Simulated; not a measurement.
# I(V) of Pt(100) / 5.0 Å / 3 layers Rh(100) / 4.5 Å / Pt(100)

Aim: the current through Pt(100) / 5.0 Å / 3 layers Rh(100) / 4.5 Å / Pt(100) against voltage, with the density solved under bias.

Main program and level: unnamed code; plane-wave DFT, PBE, PAW files; density and current solved under bias between two reservoirs (Landauer), atoms on ideal sites; PAW set soft_1.

## 1. The starting structure

The cell holds 29 atoms: 26 Pt and 3 Rh. Cell: a = 2.773 Å, b = 2.773 Å, c = 74.138 Å, α = 90.0°, β = 90.0°, γ = 90.0°. It derives from Pt and Rh. Regions: left lead, 13 atoms (13 Pt); right lead, 13 atoms (13 Pt); film, 3 atoms (3 Rh). Vacuum lies along c.

## 2. With a voltage probe of 100 meV

The density is solved on a 7×7 mesh with one point along the slab's normal, since vacuum closes the cell; the transmission takes a finer 14×14 mesh, because tunnelling weighs small parts of the zone. The current is taken at 300 K, and the energy step of 0.036 eV resolves that Fermi function; the density is filled with the wider smearing of 0.1 eV, which the coarser mesh needs. The outer part of each lead acts as a reservoir. The middle film gets a voltage probe: a level width of 0.1 eV and a Fermi level of its own, at which no net current enters it.

input.yaml

```yaml
crystal:
  lattice:
    - [2.7731313745, 0.0, 0.0]
    - [0.0, 2.7731313745, 0.0]
    - [0.0, 0.0, 74.137969239]
  atoms:
    - { symbol: Pt, position: [0.0, 0.0, 0.094418556] }
    - { symbol: Pt, position: [0.5, 0.5, 0.1208678912] }
    - { symbol: Pt, position: [0.0, 0.0, 0.1473172264] }
    - { symbol: Pt, position: [0.5, 0.5, 0.1737665616] }
    - { symbol: Pt, position: [0.0, 0.0, 0.2002158968] }
    - { symbol: Pt, position: [0.5, 0.5, 0.226665232] }
    - { symbol: Pt, position: [0.0, 0.0, 0.2531145672] }
    - { symbol: Pt, position: [0.5, 0.5, 0.2795639024] }
    - { symbol: Pt, position: [0.0, 0.0, 0.3060132377] }
    - { symbol: Pt, position: [0.5, 0.5, 0.3324625729] }
    - { symbol: Pt, position: [0.0, 0.0, 0.3589119081] }
    - { symbol: Pt, position: [0.5, 0.5, 0.3853612433] }
    - { symbol: Pt, position: [0.0, 0.0, 0.4118105785] }
    - { symbol: Rh, position: [0.5, 0.5, 0.4792524042] }
    - { symbol: Rh, position: [0.0, 0.0, 0.5033720913] }
    - { symbol: Rh, position: [0.5, 0.5, 0.5274917784] }
    - { symbol: Pt, position: [0.0, 0.0, 0.5881894215] }
    - { symbol: Pt, position: [0.5, 0.5, 0.6146387567] }
    - { symbol: Pt, position: [0.0, 0.0, 0.6410880919] }
    - { symbol: Pt, position: [0.5, 0.5, 0.6675374271] }
    - { symbol: Pt, position: [0.0, 0.0, 0.6939867623] }
    - { symbol: Pt, position: [0.5, 0.5, 0.7204360976] }
    - { symbol: Pt, position: [0.0, 0.0, 0.7468854328] }
    - { symbol: Pt, position: [0.5, 0.5, 0.773334768] }
    - { symbol: Pt, position: [0.0, 0.0, 0.7997841032] }
    - { symbol: Pt, position: [0.5, 0.5, 0.8262334384] }
    - { symbol: Pt, position: [0.0, 0.0, 0.8526827736] }
    - { symbol: Pt, position: [0.5, 0.5, 0.8791321088] }
    - { symbol: Pt, position: [0.0, 0.0, 0.905581444] }
kpoints:
  mp_grid: { grid: [7, 7, 1] }
hamiltonian:
  xc: pbe
  pseudopotentials: { kind: paw, paw: { folder: soft_1 } }
scf:
  occupations: { method: fermi_dirac, width: 0.1 }
  max_iter: 80
output:
  current_voltage:
    leads: [[5, 7], [21, 23]]
    bias: [0.5]
    kmesh: [14, 14]
    de: 0.036
    electrode_ends: [12, 16]
    voltage_probe: { sites: [13, 15], broadening: 0.1 }
  write_potential: true
  write_density: true
  volumetric_format: npy
```

Run with:

```
> dft run input.yaml --threads 4 --pin off --max-ram 15360MiB --backend cpu --events-out ev --progress --plain --runs-dir out
```

Numbers of over 12 decimals in the logs are rounded to 6 here.

Log:

```text
Engine: dft, aarch64-unknown-linux-gnu
Pseudopotentials: kind: paw
Pseudopotential: Pt, paw, valence charge 18, recommended cutoff 420 eV (normal), soft_1/Pt.paw
Pseudopotential: Rh, paw, valence charge 17, recommended cutoff 420 eV (normal), soft_1/Rh.paw
Functional definition: PBE
  parameter kappa = 0.804
  parameter beta = 0.066725
  exchange = pbe_x(kappa = kappa, mu = beta*pi^2/3)
  correlation = pbe_c(beta = beta)
Crystal: 29 atoms, lattice volume = 570.140 Å³
Basis set: ecut = 420 eV, 11331 PW (Γ)
Bands: 312, of which v1, the nominal top of the filled ones, is band 260 counted from 1 (259 counted from 0)
Symmetry: 8 space group operations
Space group: P4mm (ITA 99), of the structure as read, at distance tolerance 8.3e-5 Å
k-points: 10 of 49
Non-local potential: Pt, projectors of the file, l = 0: 3, l = 1: 2, l = 2: 2, l = 3: 1
Non-local potential: Rh, projectors of the file, l = 0: 3, l = 1: 2, l = 2: 2, l = 3: 1
PAW form: soft (Blöchl's): semilocal exchange-correlation on the pseudo side does not see the compensation charge
PAW one-centre angular grid: Pt, 590 points (default); XC on 64 Gauss nodes
PAW one-centre angular grid: Rh, 590 points (default); XC on 64 Gauss nodes
Initial wavefunctions: pseudopotential atomic-orbital guess
Functional: x = pbe(κ = 0.804, μ = 0.219515), c = pbe(β = 0.066725)
SCF iter   1: F=—  HF=-344859.180380 eV  |F-HF|=—  |Δ(HF+E_count)|=         —  Δρ=9.60e-2  dr2=2.04e3  ethr=3.10e-3  ⟨swp⟩=6.2  Hψ=11416  notcnv=0  defer=134
preconditioner: auto → LDOS  [metal: Δε(μ)=0.016 eV  Ē_g=7.797 eV  σ=0.100 eV  W_gap=0.04  n_scr=202 (ndim 8)  ℏωp=26.3 eV  f_vac=0.204  D(μ)=44.91/eV (n_scr^D=560)  β→1.0]
SCF iter   2: F=—  HF=-344860.157741 eV  |F-HF|=—  |Δ(HF+E_count)|=   9.77e-1  Δρ=1.12e-1  dr2=3.88e3  ethr=3.10e-3  ⟨swp⟩=3.1  Hψ=7637  notcnv=0  defer=236
SCF iter   3: F=—  HF=-344846.185007 eV  |F-HF|=—  |Δ(HF+E_count)|=    1.40e1  Δρ=1.77e-2  dr2=9.08e1  ethr=3.10e-3  ⟨swp⟩=2.8  Hψ=6303  notcnv=0  defer=253
SCF iter   4: F=—  HF=-344846.032807 eV  |F-HF|=—  |Δ(HF+E_count)|=   1.52e-1  Δρ=8.23e-3  dr2=1.55e1  ethr=3.10e-3  ⟨swp⟩=1.9  Hψ=3190  notcnv=0  defer=242
SCF iter   5: F=—  HF=-344845.994371 eV  |F-HF|=—  |Δ(HF+E_count)|=   3.84e-2  Δρ=2.92e-3  dr2=1.58e-1  ethr=2.98e-3  ⟨swp⟩=1.3  Hψ=3365  notcnv=0  defer=237
SCF iter   6: F=—  HF=-344845.928486 eV  |F-HF|=—  |Δ(HF+E_count)|=   6.59e-2  Δρ=1.38e-3  dr2=6.85e-2  ethr=3.05e-5  ⟨swp⟩=2.6  Hψ=4813  notcnv=0  defer=237
SCF iter   7: F=—  HF=-344845.927049 eV  |F-HF|=—  |Δ(HF+E_count)|=   1.44e-3  Δρ=3.47e-4  dr2=1.01e-2  ethr=1.32e-5  ⟨swp⟩=1.5  Hψ=3008  notcnv=0  defer=237
SCF iter   8: F=—  HF=-344845.927195 eV  |F-HF|=—  |Δ(HF+E_count)|=   1.46e-4  Δρ=1.50e-4  dr2=9.84e-4  ethr=1.94e-6  ⟨swp⟩=2.1  Hψ=4087  notcnv=0  defer=233
SCF iter   9: F=—  HF=-344845.927219 eV  |F-HF|=—  |Δ(HF+E_count)|=   2.41e-5  Δρ=5.68e-5  dr2=8.39e-5  ethr=1.90e-7  ⟨swp⟩=2.0  Hψ=4071  notcnv=0  defer=233
SCF iter  10: F=—  HF=-344845.925476 eV  |F-HF|=—  |Δ(HF+E_count)|=   1.74e-3  Δρ=3.02e-5  dr2=7.31e-5  ethr=1.62e-8  ⟨swp⟩=2.1  Hψ=5065  notcnv=0  defer=233
SCF iter  11: F=—  HF=-344845.925476 eV  |F-HF|=—  |Δ(HF+E_count)|=   9.76e-7  Δρ=1.25e-5  dr2=4.26e-6  ethr=1.41e-8  ⟨swp⟩=1.2  Hψ=2884  notcnv=0  defer=233
SCF iter  12: F=—  HF=-344845.925475 eV  |F-HF|=—  |Δ(HF+E_count)|=   6.17e-8  Δρ=4.42e-6  dr2=2.97e-7  ethr=8.20e-10  ⟨swp⟩=1.9  Hψ=3712  notcnv=0  defer=233
SCF iter  13: F=-344845.925475 eV  HF=-344845.925475 eV  |F-HF|=5.87e-8  |Δ(HF+E_count)|=   1.27e-8  Δρ=1.87e-6  dr2=6.19e-8  ethr=1.93e-11  ⟨swp⟩=12.3  Hψ=11984  notcnv=0
SCF 1 converged in 13 iterations: F = -344845.925475 eV  dr2 = 6.19e-8
  greatest PAW one-centre occupation: 1.000 electrons in one spin orbital (limit 2), on the Pt atom at site 6 (counted from 0), in its partial waves of l = 0
bias +0 V, iteration  1: dr2 2.87e-1 eV, mean Fermi level 16.3800 eV
bias +0 V, iteration  2: dr2 1.64e-2 eV, mean Fermi level 16.3783 eV
bias +0 V, iteration  3: dr2 3.31e-3 eV, mean Fermi level 16.3806 eV
bias +0 V, iteration  4: dr2 5.64e-4 eV, mean Fermi level 16.3809 eV
bias +0 V, iteration  5: dr2 1.70e-4 eV, mean Fermi level 16.3814 eV
bias +0 V, iteration  6: dr2 1.22e-5 eV, mean Fermi level 16.3812 eV
bias +0 V, iteration  7: dr2 4.00e-6 eV, mean Fermi level 16.3811 eV
bias +0 V, iteration  8: dr2 5.90e-7 eV, mean Fermi level 16.3811 eV
bias +0 V, iteration  9: dr2 3.95e-8 eV, mean Fermi level 16.3811 eV
transmission: 209 of 2088 steps passed
transmission: 420 of 2088 steps passed
[...]
transmission: 2088 of 2088 steps passed
bias +0.5 V, iteration  1: dr2 2.88e3 eV, mean Fermi level 16.4217 eV
bias +0.5 V, iteration  2: dr2 5.07e2 eV, mean Fermi level 16.4044 eV
bias +0.5 V, iteration  3: dr2 1.05e1 eV, mean Fermi level 16.3878 eV
bias +0.5 V, iteration  4: dr2 4.10e-1 eV, mean Fermi level 16.3928 eV
bias +0.5 V, iteration  5: dr2 5.57e-2 eV, mean Fermi level 16.3926 eV
bias +0.5 V, iteration  6: dr2 5.81e-3 eV, mean Fermi level 16.3933 eV
bias +0.5 V, iteration  7: dr2 1.80e-3 eV, mean Fermi level 16.3932 eV
bias +0.5 V, iteration  8: dr2 1.04e-4 eV, mean Fermi level 16.3933 eV
bias +0.5 V, iteration  9: dr2 2.02e-4 eV, mean Fermi level 16.3932 eV
bias +0.5 V, iteration 10: dr2 5.54e-7 eV, mean Fermi level 16.3932 eV
bias +0.5 V, iteration 11: dr2 1.16e-6 eV, mean Fermi level 16.3932 eV
bias +0.5 V, iteration 12: dr2 6.37e-7 eV, mean Fermi level 16.3932 eV
bias +0.5 V, iteration 13: dr2 3.84e-8 eV, mean Fermi level 16.3932 eV
transmission: 209 of 2088 steps passed
transmission: 420 of 2088 steps passed
[...]
transmission: 2088 of 2088 steps passed
bias +0.5 V, iteration  1: dr2 6.41e0 eV, mean Fermi level 16.3829 eV
bias +0.5 V, iteration  2: dr2 3.26e-1 eV, mean Fermi level 16.3871 eV
bias +0.5 V, iteration  3: dr2 4.30e-2 eV, mean Fermi level 16.3841 eV
bias +0.5 V, iteration  4: dr2 1.39e-4 eV, mean Fermi level 16.3852 eV
bias +0.5 V, iteration  5: dr2 3.93e-5 eV, mean Fermi level 16.3850 eV
bias +0.5 V, iteration  6: dr2 3.71e-5 eV, mean Fermi level 16.3852 eV
bias +0.5 V, iteration  7: dr2 3.98e-6 eV, mean Fermi level 16.3851 eV
bias +0.5 V, iteration  8: dr2 4.33e-6 eV, mean Fermi level 16.3851 eV
bias +0.5 V, iteration  9: dr2 2.64e-7 eV, mean Fermi level 16.3851 eV
bias +0.5 V, iteration 10: dr2 4.53e-8 eV, mean Fermi level 16.3851 eV
transmission: 209 of 2088 steps passed
transmission: 420 of 2088 steps passed
[...]
transmission: 2088 of 2088 steps passed
bias +0.5 V, iteration  1: dr2 1.92e0 eV, mean Fermi level 16.3908 eV
bias +0.5 V, iteration  2: dr2 1.43e-1 eV, mean Fermi level 16.3883 eV
bias +0.5 V, iteration  3: dr2 7.11e-3 eV, mean Fermi level 16.3902 eV
bias +0.5 V, iteration  4: dr2 2.08e-5 eV, mean Fermi level 16.3894 eV
bias +0.5 V, iteration  5: dr2 2.37e-5 eV, mean Fermi level 16.3895 eV
bias +0.5 V, iteration  6: dr2 7.17e-5 eV, mean Fermi level 16.3893 eV
bias +0.5 V, iteration  7: dr2 1.69e-6 eV, mean Fermi level 16.3894 eV
bias +0.5 V, iteration  8: dr2 1.15e-7 eV, mean Fermi level 16.3894 eV
bias +0.5 V, iteration  9: dr2 3.12e-7 eV, mean Fermi level 16.3894 eV
bias +0.5 V, iteration 10: dr2 9.22e-9 eV, mean Fermi level 16.3894 eV
transmission: 209 of 2088 steps passed
transmission: 420 of 2088 steps passed
[...]
transmission: 2088 of 2088 steps passed
WARN: The output density's exchange-correlation potential varies sharply where the density is thin. Do not read a vacuum level from v_tot or v_xc, or from such a field of the output density. On a cell that repeats whose density bears no net charge and no dipole along the vacuum's axis use v_es (v_loc + v_h of the components); under efield.dipole_correction with no amplitude use v_es + v_field, which holds any externa [...]
SCF converged after 13 iterations
Free energy (F): -344845.925475 eV
Harris-Foulkes:  -344845.925475 eV  (|F-HF|=5.87e-8)
Internal energy: -344844.281255 eV  (E = F + TS)
E sigma→0 (E₀):  -344845.103365 eV
Entropy (-TS):   -1.644221 eV (-56.697 meV/atom)
Fermi energy:    16.375553 eV
--- Per-component energies (eV) ---
  E_band       = -7116.404177
  E_kinetic    = 17130.139255
  E_local      = -779023.430345  (includes V_loc(G=0)·N_el)
  E_nonlocal   = 6200.805414
  E_hartree    = 382753.889989
  E_xc         = -6640.093375
  E_vxc        = -7807.448028  (∫ρ·V_xc dr)
  E_paw        = -257392.164917  (= ΣΔE_a)
  E_vpaw       = -9124.264711  (= ΣTr[D̂ρ^β])
  E_aug_tail   = 0.029318  (compensation charges beyond the density's cutoff)
  E_ewald      = 292126.543406
  E_smearing   = -1.644221  (= −TS)
  E_closure    = 0.000000  (closes the sum)
  Σ components = -344845.925475   (vs F -344845.925475, Δ=0.00e0)
--- Band table (eV; the first three rows and the last of 10) ---
  k-point 0: bands = [... 256 lower, 15.9285, 15.9983, 15.9985, 16.0202, 16.0650, 16.1625, 16.1627, 16.2854, ... 48 higher]
  k-point 1: bands = [... 256 lower, 15.6825, 15.7488, 15.9055, 15.9193, 15.9198, 16.0462, 16.0472, 16.1213, ... 48 higher]
  k-point 2: bands = [... 256 lower, 15.8960, 15.9585, 15.9805, 16.0813, 16.0817, 16.0876, 16.1681, 16.1689, ... 48 higher]
  k-point 9: bands = [... 256 lower, 16.9901, 17.0064, 17.0074, 17.1211, 17.3330, 17.3337, 17.4150, 18.1902, ... 48 higher]
--- Current–voltage curve ---
  leads      : [5, 7] from 7.00 to 30.53 and [21, 23] from 43.61 to 67.14 Å, reservoirs outside 21.97 and 52.16
  electrodes : end at 30.53 and 43.61 Å
  density    : 318 bands, filled at a thermal energy of 1.000e-1 eV; current at 300 K
  bias (V)   current (A)   every other point   every other energy   edges, levels   drop (V)   electrons moved   misfit (meV)   iterations
        +0      0.0000e0            0.0000e0             0.0000e0        0.0000e0     +0.000            0.00e0           36.7   9
      +0.5     2.1282e-6           2.3789e-6            2.1326e-6       8.6784e-9     +0.493           6.07e-3           37.0   33
  At 0 V the conductance is 3.7923e-6 S, 4.9313e13 S/m².
```

It took 25 min on 4 threads of Arm Neoverse V1, shared host; peak memory 4.3 GiB.

Numbers from this step:

```yaml
free_energy: -344845.9255 eV
energy_at_zero_smearing: -344845.1034 eV
fermi_energy: 16.38 eV
conductance_at_0_v: 4.93e13 S/m²
conductance_at_0_v_per_cell: 0.04895 G₀
current_at_0p5_v: 2.13e-6 A
voltage_drop_at_0p5_v: 0.4932 V
cell_area: 7.690 Å²
i_v_at_the_lowest_positive_bias_per_cell: 0.05493 G₀
```

Cell area 7.690 Å². Table of current through one cell, I by bias:

```csv
bias (V),"current through one cell, I (μA)"
0.000,0
0.500,2.13
```

Curves for up to five of the biases; the window between the two Fermi levels is ±V/2. The transmission per spin, zone mean by energy, zero at the mean Fermi level; read off at these points:

```csv
energy (eV),0 V,0.5 V
-0.540,-,0.00610
-0.504,-,0.00671
-0.468,-,0.00699
-0.432,-,0.00775
-0.396,-,0.00879
-0.360,-,0.0102
-0.324,-,0.0121
-0.288,0.0105,0.0132
-0.252,0.0125,0.0136
-0.216,0.0128,0.0136
-0.180,0.0132,0.0132
-0.144,0.0131,0.0121
-0.108,0.0126,0.0125
-0.072,0.0124,0.0136
-0.036,0.0121,0.0131
0.000,0.0121,0.0140
0.036,0.0127,0.0144
0.072,0.0131,0.0139
0.108,0.0138,0.0136
0.144,0.0102,0.0129
0.180,0.0133,0.0125
0.216,0.0127,0.0114
0.252,0.0120,0.0107
0.288,0.0117,0.0130
0.324,-,0.0139
0.360,-,0.0147
0.396,-,0.0151
0.432,-,0.0154
0.468,-,0.0150
0.504,-,0.0145
0.540,-,0.0138
```

The open channels of the leads at 0 V, zone mean by energy, zero at the Fermi level:

```csv
energy (eV),channels left,channels right
-0.288,2.39,2.39
-0.252,2.53,2.53
-0.216,2.45,2.45
-0.180,2.51,2.51
-0.144,2.51,2.51
-0.108,2.27,2.27
-0.072,2.12,2.12
-0.036,1.95,1.95
0.000,1.99,1.99
0.036,1.80,1.80
0.072,1.54,1.54
0.108,1.31,1.31
0.144,1.33,1.33
0.180,1.23,1.23
0.216,1.23,1.23
0.252,1.15,1.15
0.288,1.17,1.17
```

Hartree potential energy less that at 0 V, planar mean, 0.5 V against z:

```csv
z (Å),"Hartree potential energy less that at 0 V, planar mean, 0.5 V (eV)"
0,0.0100
2,0.101
4,0.191
6,0.257
8,0.258
10,0.258
12,0.258
14,0.257
16,0.256
18,0.255
20,0.254
22,0.255
24,0.255
26,0.255
28,0.255
30,0.253
32,0.215
34,-0.0389
36,-0.0745
38,-0.0767
40,-0.0773
42,-0.202
44,-0.237
46,-0.238
48,-0.238
50,-0.238
52,-0.238
54,-0.238
56,-0.238
58,-0.239
60,-0.240
62,-0.241
64,-0.241
66,-0.241
68,-0.241
70,-0.177
72,-0.0868
```

The biased cycles converged, and the potential of a lead differs from one period to the next by at most 37 meV, within some hundredths of an eV as wanted.

By hand: at 0.5 V the transmission averages 0.0131 per spin between −V/2 and V/2, so I ≈ G0 T V = 7.748×10⁻⁵ S × 0.0131 × 0.5 V = 5.1e-7 A, against 2.1e-6 A from the program's sum. The listed transmission is the coherent part alone; the rest of the current passes by way of the voltage probe.

[end of part 1 of 2]

[Logs are printed without paths, hosts, clocks, repeated set-up lines and the standing remarks that a program may print on its own settings, such as how far it seeks lower states.]

[Hosts, paths, dates, database ids (printed as entryN), source tags and the programs' standing remarks are cut or masked in the printed files.]
